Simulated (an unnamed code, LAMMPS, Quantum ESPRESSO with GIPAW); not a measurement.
# Si4K8O12: predicting 39K, 29Si and 17O parameters site by site

The model is a silicate glass of 24 atoms, Si4K8O12, relaxed by DFT.

```xyz
24
Lattice="6.9676 0.6851 0.9706 0.6851 7.3360 0.0867 0.9706 0.0867 9.1225" Properties=species:S:1:pos:R:3 pbc="T T T"
Si    2.2261    3.3482    5.5029
Si    0.9522    6.0004    4.2657
Si    3.9813    7.2938    1.0526
Si    1.2621    1.3238    3.1926
K     6.7846    5.6823    8.3415
K     6.1026    2.0128    7.0014
K     7.5888    0.4810   10.7317
K     3.8802    6.1714    6.5425
K     2.8774    4.3467    1.8655
K     4.4879    1.1265    3.9849
K     1.9297    2.0555   -0.7465
K     5.7459    4.7037    3.8957
O     6.4685    6.8508    5.9589
O     2.3651    0.9861    2.0063
O     5.2742    1.0806    9.3204
O     7.8294    6.2251    3.7084
O     4.7866    6.2054    1.9641
O     6.7952    2.3654    3.5551
O     3.7895    3.2246    5.9365
O     3.9008    6.6731    9.1162
O     1.9304    4.9797    5.1866
O     2.0164    2.5766    4.0095
O     1.8720    7.4318    4.4180
O     1.1639    2.8543    6.6154
```

Atoms are numbered through the whole cell, in this order.

| atom | surroundings | further | mean bond (Å) | bridge angle (°) |
| --- | --- | --- | --- | --- |
| Si1 | Q2 | next 2 Si | 1.656 | 144 |
| Si2 | Q2 | next 2 Si | 1.656 | 134 |
| Si3 | Q1 | next 1 Si | 1.663 | 155 |
| Si4 | Q3 | next 3 Si | 1.651 | 142 |
| K5 | K[6] | - | 2.924 | - |
| K6 | K[5] | - | 2.751 | - |
| K7 | K[6] | - | 2.851 | - |
| K8 | K[5] | - | 2.842 | - |
| K9 | K[5] | - | 2.880 | - |
| K10 | K[6] | - | 2.881 | - |
| K11 | K[5] | - | 2.807 | - |
| K12 | K[5] | - | 2.811 | - |
| O13 | non-bridging Si-O | near 5 K | 1.630 | - |
| O14 | bridging Si-O-Si | near 4 K | 1.694 | 155 |
| O15 | non-bridging Si-O | near 4 K | 1.637 | - |
| O16 | non-bridging Si-O | near 3 K | 1.598 | - |
| O17 | non-bridging Si-O | near 5 K | 1.632 | - |
| O18 | non-bridging Si-O | near 3 K | 1.598 | - |
| O19 | non-bridging Si-O | near 5 K | 1.627 | - |
| O20 | non-bridging Si-O | near 5 K | 1.651 | - |
| O21 | bridging Si-O-Si | near 2 K | 1.688 | 142 |
| O22 | bridging Si-O-Si | near 2 K | 1.684 | 146 |
| O23 | bridging Si-O-Si | near 2 K | 1.692 | 125 |
| O24 | non-bridging Si-O | near 3 K | 1.616 | - |

Estimate the calculated NMR parameters of the sites listed (PBE; shieldings by GIPAW, field gradients by a separate PAW run).

To turn shieldings into shifts, lines fitted to measured solids are used. 29Si: δ = (307.6 − σ) / 1.246, zero at TMS, fitted to 11 measured sites in Al2Si2O5(OH)4, Al2SiO5, BaSiO3, Li2Si2O5, LiAlSi2O6, Mg3Si4O10(OH)2, Na2Si2O5, SiO2 and SrLi2SiO4 and others, with a scatter of 1.4 ppm (standard error over the points kept). Those crystals were relaxed in atoms and cell by the unnamed code on the PAW set used for this model (soft_1). The σ that goes into the line is σ_iso plus the shape term of a spherical sample, 7.6 ppm here. The silicon line rests on four-coordinate oxides alone.

σ_iso holds no macroscopic shape term. C_Q is for 39K and 17O.

| atom | σ_iso (ppm) | span (ppm) | δ_iso (ppm) | C_Q (MHz) | η_Q |
| --- | --- | --- | --- | --- | --- |
| Si1 | 403.0 | 133.4 | -82.7 | - | - |
| Si2 | 400.0 | 127.6 | -80.2 | - | - |
| Si3 | 388.2 | 102.5 | -70.8 | - | - |
| Si4 | 413.6 | 107.7 | -91.1 | - | - |
| K5 | 1164.8 | 96.7 | - | 7.34 | 0.55 |
| K6 | 1155.4 | 41.9 | - | -3.00 | 0.69 |
| K7 | 1148.5 | 75.4 | - | -5.43 | 0.45 |
| K8 | 1177.2 | 94.5 | - | -5.18 | 0.75 |
| K9 | 1179.4 | 64.3 | - | 5.68 | 0.54 |
| K10 | 1171.7 | 37.3 | - | -3.21 | 0.92 |
| K11 | 1155.1 | 121.1 | - | -8.54 | 0.46 |
| K12 | 1158.2 | 67.9 | - | -4.58 | 0.60 |
| O13 | 138.4 | 17.9 | - | -2.97 | 0.23 |
| O14 | 174.8 | 76.2 | - | -5.73 | 0.16 |
| O15 | 132.3 | 50.7 | - | -2.70 | 0.36 |
| O16 | 124.3 | 41.6 | - | -2.93 | 0.29 |
| O17 | 140.1 | 42.8 | - | -2.60 | 0.42 |
| O18 | 152.5 | 55.3 | - | -2.91 | 0.11 |
| O19 | 161.3 | 21.3 | - | -2.65 | 0.17 |
| O20 | 131.9 | 58.7 | - | -2.95 | 0.44 |
| O21 | 166.6 | 54.0 | - | -5.25 | 0.25 |
| O22 | 177.9 | 66.8 | - | -5.71 | 0.19 |
| O23 | 173.1 | 70.7 | - | -4.75 | 0.51 |
| O24 | 133.9 | 59.0 | - | -2.93 | 0.14 |

The 39K classes overlap, and bond length explains only part of their spread (correlation with the shift (read from the shieldings) -0.49 over 8 atoms). The mean 29Si shift falls with the number of bridging anions, by 10 to 11 ppm per bridge from Q1 to Q3, the order on which Qn assignments rest, though with so few atoms angles weigh in as well. Non-bridging oxygens have smaller couplings than bridging ones (mean P_Q 2.9 against 5.4 MHz), as their bonds to the modifiers are more ionic. Over the 5 sites of class K[5], σ_iso rises with the mean bond length, by 2.2 ppm for each 0.01 Å (correlation +0.86; few points, so a rough guide). The shares of structural units belong to this one small cell, cooled at 20 K/ps, and are not those of a real glass; strain and the lack of motion tend to raise C_Q of tetrahedral and modifier sites. In tests on four oxide crystals this set-up gave field gradients 4 to 9 % above those of a second PAW code at oxygen, and 6 % below at Al in corundum. The k mesh (2×2×2, shifted) is coarse and was not converged for this cell.

Measured cost of this study's runs, whether or not they are used above (PBE, K2SiO3, 24 atoms, k-mesh 2×2×2), on shared hosts:

| program | run | cutoff | hardware | wall time |
| --- | --- | --- | --- | --- |
| unnamed code | SCF and fields at the nuclei | 420 eV | 4 threads of Arm Neoverse V1 | 11 s |

Each time is that of one step. Some steps read the files of earlier runs, which need not all be listed here.

[Logs are printed without paths, hosts, clocks, repeated set-up lines and the standing remarks that a program may print on its own settings, such as how far it seeks lower states.]

[Hosts, paths, dates, database ids (printed as entryN), source tags and the programs' standing remarks are cut or masked in the printed files.]

[Where a shifted k mesh is named, it is that of the shielding runs; field gradients and relaxations by the unnamed code can have run on the unshifted mesh.]

[This study's Quantum ESPRESSO runs used a patched development version (8.0dev).]
